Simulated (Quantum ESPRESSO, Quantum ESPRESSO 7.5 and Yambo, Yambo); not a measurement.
## A GW chain in Yambo: SnS2 (1T monolayer)

Aim: the G0W0 gap of SnS2 (1T monolayer) on PBE, step by step.

Program: Quantum ESPRESSO 7.5 and Yambo 5.3.0. Level of theory: PBE and many-body steps on it, plane waves. Results are calculated unless marked as measured.

Most raw output is cut from this account.

### 1. The structure

The cell holds 3 atoms: 1 Sn and 2 S. Cell: a = 3.705 Å, b = 3.705 Å, c = 15.000 Å, α = 90.0°, β = 90.0°, γ = 120.0°. Vacuum lies along c.

The structure was relaxed with PBE. The runs that relaxed it are not among those shown.

### 2. Ground state

This step: Quantum ESPRESSO 7.5; DFT, PBE, plane waves, norm-conserving pseudopotentials.

The ground-state density comes first.

pw.in

```
&control
  calculation = 'scf'
  prefix = 'x'
  outdir = 'o'
  pseudo_dir = 'pseudo'
/
&system
  ibrav = 0
  nat = 3
  ntyp = 2
  ecutwfc = 84.0
  nbnd = 22
  force_symmorphic = .true.
/
&electrons
  conv_thr = 1e-10
  electron_maxstep = 80
  mixing_beta = 0.5
/
ATOMIC_SPECIES
  Sn 118.71 Sn.upf
  S 32.06 S.upf
CELL_PARAMETERS angstrom
  3.7049653777 0.0000000001 0.0000000000
  -1.8524826889 3.2085941372 0.0000000000
  0.0000000000 0.0000000000 15.0000000000
ATOMIC_POSITIONS crystal
  Sn 0.0000000000 0.0000000000 0.5000000000
  S 0.3333333333 0.6666666667 0.5986856626
  S 0.6666666667 0.3333333333 0.4013143374
K_POINTS automatic
  9 9 1 0 0 0
```

Launch:

```
$ OMP_NUM_THREADS=1 mpirun -n 8 pw.x -nk 8 -in pw.in > pw.out
```

Wall time 12 s (8 MPI ranks of Intel Xeon 6975P-C (Granite Rapids), shared host); peak memory 1.2 GiB.

This step gave:

* total energy: -6631.0029 eV
* gap: 1.627 eV
* k of the valence top: 0, 0.1111, 0
* k of the conduction bottom: 0, 0.4444, 0
* least direct gap: 1.844 eV

The gap is indirect, with the least direct gap 0.22 eV higher.

### 3. Bands along the symmetry lines

Levels along a band path, at the cheap level, show where the edges lie and whether the meshes to come will hold them.

pw.in

```
&control
  calculation = 'bands'
  prefix = 'x'
  outdir = 'o'
  pseudo_dir = 'pseudo'
/
&system
  ibrav = 0
  nat = 3
  ntyp = 2
  ecutwfc = 84.0
  nbnd = 23
  force_symmorphic = .true.
/
&electrons
  conv_thr = 1e-9
  electron_maxstep = 80
  diago_full_acc = .true.
  diago_thr_init = 5e-6
/
ATOMIC_SPECIES
  Sn 118.71 Sn.upf
  S 32.06 S.upf
CELL_PARAMETERS angstrom
  3.7049653777 0.0000000001 0.0000000000
  -1.8524826889 3.2085941372 0.0000000000
  0.0000000000 0.0000000000 15.0000000000
ATOMIC_POSITIONS crystal
  Sn 0.0000000000 0.0000000000 0.5000000000
  S 0.3333333333 0.6666666667 0.5986856626
  S 0.6666666667 0.3333333333 0.4013143374
K_POINTS crystal
  25
  0.00000000 0.00000000 0.00000000 1
  0.06250000 0.00000000 0.00000000 1
  0.12500000 0.00000000 0.00000000 1
  0.18750000 0.00000000 0.00000000 1
  0.25000000 0.00000000 0.00000000 1
  0.31250000 0.00000000 0.00000000 1
  0.37500000 0.00000000 0.00000000 1
  0.43750000 0.00000000 0.00000000 1
  0.50000000 0.00000000 0.00000000 1
  0.47916667 0.04166667 0.00000000 1
  0.45833333 0.08333333 0.00000000 1
  0.43750000 0.12500000 0.00000000 1
  0.41666666 0.16666666 0.00000000 1
  0.39583333 0.20833333 0.00000000 1
  0.37500000 0.25000000 0.00000000 1
  0.35416666 0.29166666 0.00000000 1
  0.33333333 0.33333333 0.00000000 1
  0.29166666 0.29166666 0.00000000 1
  0.25000000 0.25000000 0.00000000 1
  0.20833333 0.20833333 0.00000000 1
  0.16666666 0.16666666 0.00000000 1
  0.12500000 0.12500000 0.00000000 1
  0.08333333 0.08333333 0.00000000 1
  0.04166667 0.04166667 0.00000000 1
  0.00000000 0.00000000 0.00000000 1
```

The job ended after 6.4 s (8 MPI ranks; peak memory 1 GiB).

Numbers from this step:

```
gap                        : 1.564 eV
k of the valence top       : 0.125, 0, 0
k of the conduction bottom : 0.5, 0, 0
least direct gap           : 1.797 eV
```

The gap is 1.564 eV, −0.064 eV from the run before at this level.

The electronic bands at the labelled points (eV, zero at the top of the highest filled band):

```
  point  band 14  band 15  band 16  band 17  band 18  band 19  band 20  band 21
      Γ    -0.46    -0.46    -0.10    -0.10     2.30     3.80     5.40     5.40
halfway    -1.60    -1.51    -0.51    -0.06     2.53     4.88     6.21     6.35
      M    -2.16    -1.90    -0.43    -0.23     1.56     4.80     6.41     6.43
halfway    -2.92    -2.21    -0.65    -0.39     2.30     5.80     6.20     6.68
      K    -3.41    -2.99    -0.56    -0.56     2.64     6.18     6.18     7.45
halfway    -2.55    -1.20    -0.74    -0.27     2.81     5.53     5.91     6.33
      Γ    -0.46    -0.46    -0.10    -0.10     2.30     3.80     5.40     5.40
```

### 4. Empty states on the mesh, 6×6×1 mesh, 100 bands

The sums over transitions need many empty states on a uniform mesh; this step solves for them.

pw.in

```
&control
  calculation = 'nscf'
  prefix = 'x'
  outdir = 'o'
  pseudo_dir = 'pseudo'
/
&system
  ibrav = 0
  nat = 3
  ntyp = 2
  ecutwfc = 84.0
  nbnd = 100
  force_symmorphic = .true.
/
&electrons
  conv_thr = 1e-9
  electron_maxstep = 80
  diago_full_acc = .true.
  diago_thr_init = 5e-6
/
ATOMIC_SPECIES
  Sn 118.71 Sn.upf
  S 32.06 S.upf
CELL_PARAMETERS angstrom
  3.7049653777 0.0000000001 0.0000000000
  -1.8524826889 3.2085941372 0.0000000000
  0.0000000000 0.0000000000 15.0000000000
ATOMIC_POSITIONS crystal
  Sn 0.0000000000 0.0000000000 0.5000000000
  S 0.3333333333 0.6666666667 0.5986856626
  S 0.6666666667 0.3333333333 0.4013143374
K_POINTS automatic
  6 6 1 0 0 0
```

Launch:

```
$ OMP_NUM_THREADS=1 mpirun -n 8 pw.x -nk 4 -in pw.in > pw.out
```

It took 11 s on 8 MPI ranks; peak memory 1.1 GiB.

Numbers from this step:

```
gap                                                           : 1.563 eV
k of the valence top                                          : 0, 0.1667, 0
k of the conduction bottom                                    : 0, -0.5, 0
least direct gap                                              : 1.797 eV
k points computed                                             : 7
lowest point of the top converged band, above the valence top : 34.55 eV
```

On this mesh the gap is 1.563 eV.

### 5. Conversion and set-up

This step: Yambo 5.3.0; conversion and set-up on PBE, plane waves, norm-conserving pseudopotentials.

The states are converted to the many-body program's format and the q mesh is built.

Launch:

```
$ (cd o/x.save; p2y > p2y.log; mv SAVE ../..); yambo > setup.log
```

### 6. Screening and self-energy, 6×6×1 mesh, 100 bands, screening to 108.8 eV

Now the one-shot GW correction: screening in the RPA, then the self-energy of the levels asked for.

This step: G0W0 on PBE, plane waves, norm-conserving pseudopotentials.

gw1.in

```
HF_and_locXC
gw0
dyson
ppa
em1d
rim_cut
rim_w
RandQpts= 3000000
RandGvec= 100 RL
CUTGeo= "slab z"
RandGvecW= 9 RL
EXXRLvcs= 84 Ry
VXCRLvcs= 336 Ry
Chimod= "HARTREE"
% BndsRnXp
 1 | 100 |
%
NGsBlkXp= 8 Ry
% LongDrXp
 1 | 1 | 0 |
%
% GbndRnge
 1 | 100 |
%
DysSolver= "n"
ExtendOut
PPAPntXp= 27.21138 eV
% QPkrange
 2 | 2 | 16 | 19 |
 4 | 4 | 16 | 19 |
 1 | 1 | 16 | 19 |
%
```

Launch:

```
$ OMP_NUM_THREADS=2 mpirun -n 4 yambo -F gw1.in -J gw1 -C gw1 > gw1.log
```

Numbers from this step:

```yaml
g0w0_gap_on_the_points_computed: 3.117 eV
starting_gap_on_the_mesh: 1.563 eV
k_of_the_valence_top: 0, 0.1667, 0
k_of_the_conduction_bottom: 0, -0.5, 0
least_direct_g0w0_gap_on_the_computed_points: 3.400 eV
z_at_the_valence_top: 0.7560
z_at_the_conduction_bottom: 0.7826
```

The gap on the mesh goes from 1.56 eV to 3.12 eV, a correction of +1.55 eV. The start differs from the 1.63 eV found before because the two sample other k points.

Limits: finite bands, cutoff and mesh; no spin-orbit coupling. v1 is the top filled band, c1 the lowest empty one. Levels before and after the correction, in eV, zero at the valence-band top of each column:

```
           conduction bottom  valence top
Kohn-Sham               1.56         0.00
     G0W0               3.12         0.00
```

|  | level | energy (eV) |
| --- | --- | --- |
| Kohn-Sham | (0 0.167 0) v2 | -0.613 |
| Kohn-Sham | (0 0.167 0) v1 | 0.000 |
| Kohn-Sham | (0 0.167 0) c1 | 2.837 |
| Kohn-Sham | (0 0.167 0) c2 | 4.634 |
| Kohn-Sham | (0 -0.5 0) v2 | -0.429 |
| Kohn-Sham | (0 -0.5 0) v1 | -0.234 |
| Kohn-Sham | (0 -0.5 0) c1 | 1.563 |
| Kohn-Sham | (0 -0.5 0) c2 | 4.796 |
| G0W0 | (0 0.167 0) v2 | -0.844 |
| G0W0 | (0 0.167 0) v1 | 0.000 |
| G0W0 | (0 0.167 0) c1 | 4.515 |
| G0W0 | (0 0.167 0) c2 | 6.137 |
| G0W0 | (0 -0.5 0) v2 | -0.613 |
| G0W0 | (0 -0.5 0) v1 | -0.283 |
| G0W0 | (0 -0.5 0) c1 | 3.117 |
| G0W0 | (0 -0.5 0) c2 | 6.277 |

### 7. Where the time went

Times are wall times on the hardware named with each run, good to a factor of about two.

```
                          step     time  memory (GiB)
                  ground state     12 s           1.2
bands along the symmetry lines    6.4 s           1.0
      empty states on the mesh     11 s           1.1
```

### 8. What came out

* PBE gap: 1.56 eV, indirect
* G0W0 gap on the mesh: 3.12 eV
* GW settings: 6×6×1 mesh, 100 bands, screening to 108.8 eV, Godby-Needs plasmon pole
* known limits: not at the basis limit; no spin-orbit coupling

**Reading.** G0W0 moves the gap on the mesh from 1.56 eV to 3.12 eV (+1.55 eV), with Z of 0.76 and 0.78 at the edges. Only 3 of the mesh's irreducible points were corrected, so a valley elsewhere could overtake. The dearest step here is «screening and self-energy». Bands and cutoff are finite, so the gap is not at the basis limit. The miss can reach some tenths of an eV and take either sign; the mesh is an error of its own. In the G0W0 run levels were corrected at 3 k points alone, so a gap called «on the mesh» is the least over those, and an edge elsewhere would be missed. The many-body steps are scalar-relativistic: spin-orbit coupling is not in them.

[Paths, hosts, dates, memory and timing lines, banners, echoed tables and standing remarks are left out of the program output.]

[Logs are printed without paths, hosts, clocks, repeated set-up lines and the standing remarks that a program may print on its own settings, such as how far it seeks lower states.]

[Runs of the session that timed out or met a known fault of the program may be left out.]

[Hosts, paths, dates, database ids (printed as entryN), source tags and the programs' standing remarks are cut or masked in the printed files.]
